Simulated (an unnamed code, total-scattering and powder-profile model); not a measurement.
## NaCuNiS₂: what the settings do to G(r)

Space group I-4m2 (no. 119), a = 3.7630 Å, c = 12.0569 Å.

| site | atom | x | y | z |
| --- | --- | --- | --- | --- |
| 2d | Cu | 1/2 | 0 | 1/4 |
| 2c | Ni | 0 | 1/2 | 1/4 |
| 4e | S | 0 | 0 | 0.3605 |
| 2a | Na | 0 | 0 | 0 |

The structure is made up (other elements in a known structure type) and was relaxed with DFT (PBE) in that symmetry; it need not be stable.

G(r) = 4πr[ρ(r) − ρ₀] is calculated in real space: each pair gives a Gaussian of variance (Ui + Uj)(1 − δ₂/r² + Qbroad²r²) and weight bi bj/⟨b⟩², damped by exp(−(Qdamp r)²/2) and cut at Qmax. Base settings: X-ray weights (bi = Z), Uiso Cu 0.0074, Ni 0.0071, S 0.009, Na 0.0101 Å², Qmax 27 Å⁻¹, Qdamp 0.06 Å⁻¹, Qbroad 0.02 Å⁻¹, δ₂ 2 Å², r up to 10.0 Å.

Maxima of clear prominence from the shortest distance on (24 at most), r in Å (G in Å⁻²): 2.31 (4.5), 2.66 (2.8), 3.73 (2.8), 4.41 (2.3), 5.17 (2.4), 5.93 (1.6), 6.34 (2.0), 6.98 (0.0), 7.47 (0.1), 8.43 (8.3), 9.56 (1.7).

Change: Qmax to 16.

Maxima: 2.30 (3.7), 2.68 (2.0), 3.17 (-0.5), 3.70 (2.4), 4.40 (2.1), 5.17 (2.4), 5.92 (1.5), 6.40 (2.1), 7.02 (0.0), 7.48 (0.3), 8.42 (8.0), 9.55 (1.4). Against the base, the maximum nearest 2.31 Å goes from 4.5 to 3.7 Å⁻² (shells may merge or split there), the r.m.s. of G beyond 7.0 Å goes from 2.77 to 2.76, the largest change of G is -0.8 Å⁻², at 2.3 Å and the ripple well below the shortest distance goes from 0.00 to 0.11. Qmax sets the resolution: a lower cut widens all peaks alike and adds ripples of period 2π/Qmax.

Change: the radiation to neutrons.

Maxima: 2.31 (3.0), 2.66 (4.2), 3.72 (3.3), 4.41 (1.0), 5.20 (3.2), 5.95 (2.5), 6.54 (1.8), 7.06 (0.1), 7.47 (0.7), 8.43 (9.2), 9.60 (1.8). Against the base, the maximum nearest 2.31 Å goes from 4.5 to 3.0 Å⁻² (shells may merge or split there), the r.m.s. of G beyond 7.0 Å goes from 2.77 to 3.09 and the largest change of G is -1.5 Å⁻², at 2.3 Å. Distances stay, weights change with bi bj.

Change: Qdamp to 0.005.

Maxima: 2.31 (4.5), 2.66 (2.8), 3.73 (2.9), 4.41 (2.4), 5.17 (2.5), 5.93 (1.7), 6.34 (2.1), 6.98 (0.0), 7.47 (0.1), 8.43 (9.5), 9.56 (2.0). Against the base, the maximum nearest 2.31 Å goes from 4.5 to 4.5 Å⁻² (shells may merge or split there), the r.m.s. of G beyond 7.0 Å goes from 2.77 to 3.16 and the largest change of G is +1.1 Å⁻², at 8.4 Å. Qdamp scales G by exp(−(Qdamp r)²/2), so it lowers the near peaks least.

Change: δ₂ to 0.

Maxima: 2.31 (3.3), 2.65 (2.2), 3.73 (2.5), 4.41 (2.0), 5.17 (2.2), 5.93 (1.5), 6.35 (1.9), 6.98 (0.0), 7.47 (0.1), 8.43 (8.2), 9.57 (1.6). Against the base, the maximum nearest 2.31 Å goes from 4.5 to 3.3 Å⁻² (shells may merge or split there), the r.m.s. of G beyond 7.0 Å goes from 2.77 to 2.74 and the largest change of G is -1.2 Å⁻², at 2.3 Å. δ₂ narrows mostly the nearest peaks, as correlated motion does.

**Question.** One more setting was changed from the base, and the maxima became 2.49 (2.9), 3.56 (1.4), 4.33 (-0.1), 5.20 (1.0), 6.21 (2.0), 8.38 (5.6), 9.52 (1.1). Which, and how?

Against the base, the maximum nearest 2.31 Å goes from 4.5 to 2.9 Å⁻² (shells may merge or split there), the r.m.s. of G beyond 7.0 Å goes from 2.77 to 2.48, the largest change of G is -3.0 Å⁻², at 8.4 Å and the ripple well below the shortest distance goes from 0.00 to 0.11. The change: Qmax to 8. Qmax sets the resolution: a lower cut widens all peaks alike and adds ripples of period 2π/Qmax.

Measured cost of a run of the study that this comes from (unnamed code, cell relaxation, PBE, spin-polarised, NaCuNiS2, 5 atoms, k-mesh 10×10×10, cutoff 420 eV): 1.7 min on 4 threads of Intel Xeon Platinum 8488C (Sapphire Rapids), shared host.

[A formula made up here can match a known compound.]
